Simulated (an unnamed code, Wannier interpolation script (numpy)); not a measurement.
**Spin Hall response of honeycomb sheet of Si**

Aim: the intrinsic spin Hall conductivity of honeycomb sheet of Si and its change with filling.

Program: the unnamed code. Level of theory: PBE, plane waves, spinors with spin–orbit coupling; Wannier interpolation. Results are calculated unless marked as measured.

Report form: the programs' logs are mostly left out.

## (1) Starting point

The cell holds 2 atoms: 2 Si. Cell: a = 3.649 Å, b = 3.649 Å, c = 13.700 Å, α = 90.0°, β = 90.0°, γ = 120.0°. own sheet built from covalent radii, 13 A of vacuum; start for a relaxation. Vacuum lies along c.

 

## (2) Coarse relaxation

The built sheet is only a guess, so atoms and in-plane cell are relaxed first, cheaply: no spin–orbit coupling and a coarse mesh. The height of the cell is held.

File input.yaml:

```yaml
crystal:
  lattice:
    - [3.649, 0.0, 0.0]
    - [-1.8245, 3.160127, 0.0]
    - [0.0, 0.0, 13.7]
  atoms:
    - { symbol: Si, position: [0.33333333, 0.66666667, 0.52554745] }
    - { symbol: Si, position: [0.66666667, 0.33333333, 0.47445255] }
kpoints:
  mp_grid: { grid: [5, 5, 1] }
scf:
  occupations: { method: fermi_dirac, width: 0.05 }
  max_iter: 100
hamiltonian:
  xc: pbe
relax:
  adjacent_minimum: "off"
  f_tol: 0.05
  max_steps: 40
  cell: { fix: [c, alpha, beta] }
```

Launch:

```console
> dft run input.yaml --threads 4 --pin off --max-ram 10240MiB --backend cpu --events-out ev --progress --plain --runs-dir out
```

Wall time 1.9 s (4 threads of AMD EPYC 9R14 (Zen 4), shared host); peak memory 0.41 GiB.

Relaxation path:

| step | energy less that of the first step (eV) | largest force component (eV/Å) | pressure (GPa) | volume (Å³) |
| --- | --- | --- | --- | --- |
| 1 | 0.0000 | 0.1292 | 2.61 | 157.98 |
| 2 | -0.2404 | 0.0932 | 0.37 | 173.99 |
| 3 | -0.2503 | 0.0354 | -0.03 | 177.67 |
| 4* | -0.2522 | 0.0358 | -0.02 | 177.67 |

Relaxation steps marked * repeat the geometry before them on a plane-wave basis chosen anew for their cell, so energy and pressure can jump there.

Forces are held to the 12 operations that the run works with; a distortion that breaks them can't arise in this run.

| cell as run | before | after | change |
| --- | --- | --- | --- |
| a (Å) | 3.649 | 3.870 | +6.0 % |
| b (Å) | 3.649 | 3.870 | +6.0 % |

The atoms that moved most (Å, along periodic axes as changes of fractional coordinates times the final cell, across vacuum about the mean position):

| atom | dx | dy | dz | length |
| --- | --- | --- | --- | --- |
| Si1 | 0.000 | 0.000 | -0.119 | 0.119 |
| Si2 | 0.000 | 0.000 | 0.119 | 0.119 |

The relaxed structure:

```xyz
2
Lattice="3.8697 0.0000 0.0000 -1.9349 3.3513 0.0000 0.0000 0.0000 13.7000" Properties=species:S:1:pos:R:3
Si    0.0000    2.2342    7.0812
Si    1.9349    1.1171    6.6188
```

## (3) Relaxation

A finer mesh and a tighter force limit carry the relaxation on; a new start also renews the basis for the changed cell.

File input.yaml:

```yaml
crystal:
  lattice:
    - [3.8697293366, 0.0, 0.0]
    - [-1.9348646683, 3.3512839113, 0.0]
    - [0.0, 0.0, 13.7]
  atoms:
    - { symbol: Si, position: [0.3333333333, 0.6666666667, 0.5168774087] }
    - { symbol: Si, position: [0.6666666667, 0.3333333333, 0.4831225913] }
kpoints:
  mp_grid: { grid: [7, 7, 1] }
scf:
  occupations: { method: fermi_dirac, width: 0.05 }
  max_iter: 100
hamiltonian:
  xc: pbe
relax:
  adjacent_minimum: "off"
  f_tol: 0.01
  max_steps: 60
  cell: { fix: [c, alpha, beta] }
```

It took 0.77 s on 4 threads; peak memory 0.42 GiB; 2.3 s of CPU time.

Step by step:

| step | energy less that of the first step (eV) | largest force component (eV/Å) | pressure (GPa) | volume (Å³) |
| --- | --- | --- | --- | --- |
| 1 | 0.0000 | 0.0250 | -0.05 | 177.67 |
| 2 | -0.0001 | 0.0159 | -0.02 | 177.56 |
| 3 | -0.0002 | 0.0001 | 0.00 | 177.56 |
| 4* | -0.0002 | 0.0001 | 0.00 | 177.56 |

Relaxation steps marked * repeat the geometry before them on a plane-wave basis chosen anew for their cell, so energy and pressure can jump there.

Forces are held to the 12 operations that the run works with; a distortion that breaks them can't arise in this run.

| cell as run | before | after | change |
| --- | --- | --- | --- |
| a (Å) | 3.870 | 3.869 | -0.0 % |
| b (Å) | 3.870 | 3.869 | -0.0 % |

Final coordinates:

```xyz
2
Lattice="3.8685 0.0000 0.0000 -1.9343 3.3503 0.0000 0.0000 0.0000 13.7000" Properties=species:S:1:pos:R:3
Si    0.0000    2.2335    7.0749
Si    1.9343    1.1168    6.6251
```

The relaxations use PAW potentials, the runs below norm-conserving ones.

## (4) SCF on spinors

A spin Hall current needs spin–orbit coupling here, so the states are spinors from the start. The run fixes the density and the energy scale for the windows of the Wannier step. A path through the zone is solved too, as a test for the model.

File input.yaml:

```yaml
crystal:
  lattice:
    - [3.8685384961, 0.0, 0.0]
    - [-1.934269248, 3.3502526131, 0.0]
    - [0.0, 0.0, 13.7]
  atoms:
    - { symbol: Si, position: [0.3333333333, 0.6666666667, 0.5164158612] }
    - { symbol: Si, position: [0.6666666667, 0.3333333333, 0.4835841388] }
kpoints:
  mp_grid: { grid: [6, 6, 1] }
  band_path:
    path:
      - [0.0, 0.0, 0.0]
      - [0.5, 0.0, 0.0]
      - [0.3333333333, 0.3333333333, 0.0]
      - [0.0, 0.0, 0.0]
    npoints: 15
scf:
  occupations: { method: fermi_dirac, width: 0.05 }
  n_extra_bands: 10
  max_iter: 120
hamiltonian:
  xc: pbe
  pseudopotentials: { kind: nc_fr }
magnetization:
  noncollinear: true
  spin_orbit: true
basis:
  ecutwfc: 390.0
output:
  write_bands: true
  eigenvalues: true
checkpoint:
  write: ck
```

Run time: 2.6 s. Hardware: 4 threads; peak memory 0.57 GiB.

Numbers from this step:

```yaml
fermi_energy: -2.097 eV
```

The run, held to time reversal, converged; its Fermi energy lies at -2.10 eV on this program's zero.

The cutoff lies under the one recommended for these potentials, to save time; total energies need not be converged at it.

## (5) Topological invariants

The run restarts from the converged density, follows the filled states over planes of the zone, and reads parities where the symmetry of the state allows it.

input.yaml, the sections that differ from step 4:

```yaml
kpoints:
  mp_grid: { grid: [6, 6, 1] }
checkpoint:
  read: ck
output:
  topological_invariants: true
# crystal, scf, hamiltonian, magnetization, basis: as in step 4
```

Wall time 2.4 s (4 threads); peak memory 0.56 GiB; 8 s of CPU time.

Planes of the zone:

| normal | place | result |
| --- | --- | --- |
| b3 | centre | bands touch or are unresolved |

Odd-parity filled bands at the time-reversal-invariant points:

| k | odd bands |
| --- | --- |
| (0.0, 0.0, 0.0) | 2 |
| (0.0, 0.5, 0.0) | 4 |
| (0.5, 0.0, 0.0) | 4 |
| (0.5, 0.5, 0.0) | 4 |

The lowest 8 bands and the next ones touch, or come too close for this mesh to tell, so no index of the whole zone is read.

## (6) Overlaps and projections

The dense sums are done on a tight-binding model made from this coarse mesh. The frozen window covers the Fermi energy, where the model has to be best; the outer window reaches high to give the trial orbitals states to project on.

Trial orbitals: Si 3s and Si 3p (16 spinor functions). The windows are counted from the Fermi energy of the run before: outer to 11.6 eV above it, frozen to 2.6 eV.

Changes to input.yaml since step 5:

```diff
@@ -24,3 +24,8 @@
   read: ck
+  post_process_only: true
 output:
-  topological_invariants: true
+  wannier:
+    kmesh: [4, 4, 1]
+    projections: [{ species: Si, l: s, shell: 3 }, { species: Si, l: p, shell: 3 }]
+    seedname: w
+    disentanglement: { window: [-14.18, 9.54], frozen_window: [-14.18, 0.54] }
```

It took 6.9 s on 4 threads; peak memory 0.59 GiB.

The run wrote the overlaps, projections and energies for the next step.

## (7) Berry-phase sums

The spin Berry curvature peaks sharply where spin–orbit coupling splits states near the Fermi energy, so the sum is repeated on finer meshes, and a temperature smooths the occupation step.

A script picks the subspace from the projections, lowers the spread by a short descent, and takes spin and orbital operators from the orthonormalised projections. Pairs of states closer than 0.02 eV are damped in the spin and orbital sums (the key broadening serves the optics alone). Meshes are rounded to multiples of the Wannier mesh, and the results are averaged over the point group, which imposes its zeros and equalities. The tops of the windows are set anew from the energies on the Wannier mesh. The cell holds 13.7 Å along the normal, vacuum included. Logs give S/cm of that cell; tables and results give the sheet's conductance, and components with a current or field along the normal have no meaning.

File berry.in:

```
seed = w
model = projections
fermi_energy = -2.09695
temperature = 100
threads = 4
electrons = 8
meshes = 48 48 1  104 104 1  156 156 1
reduce_mesh = true
outer_window = -14.18 9.05
frozen_window = -14.18 0.79
subspace_iterations = 15
spread_steps = 150
start = atomic
broadening = 0.2
bands_file = bands.tsv
path = 0 0 0  0.5 0 0  0.33333333 0.33333333 -0  0 0 0
check_window = 1.5
```

Launch:

```console
> python berry.py berry.in
```

Run time: 1.5 s. Hardware: 4 threads; peak memory 0.09 GiB.

The model misses the run's bands near the Fermi energy by more than 50 meV r.m.s. or 400 meV, so its sums are not taken as properties.

This step gave:

| Property | Result |
| --- | --- |
| least singular value of the projections | 0.2280 |
| miss along the path near the Fermi energy, r.m.s. | 0.06845 eV |
| miss along the path near the Fermi energy, largest | 0.2363 eV |

## (8) What came out

| Quantity | Value |
| --- | --- |
| Hall conductivities | none obtained |

What this shows: No Hall value is taken from this chain: the model missed its limits, as told above.

[Logs and program files are shortened in this print: banners, set-up blocks, solver, clock and traceback lines can be left out without a mark of their own.]

[Logs are printed without paths, hosts, clocks, repeated set-up lines and the standing remarks that a program may print on its own settings, such as how far it seeks lower states.]

[Hosts, paths, dates, database ids (printed as entryN), source tags and the programs' standing remarks are cut or masked in the printed files.]

[Where a cell is said to come from a database of computed structures, the database is the Materials Project.]

[Lattice constants of own cells that a recipe calls measured were typed without a cited source.]
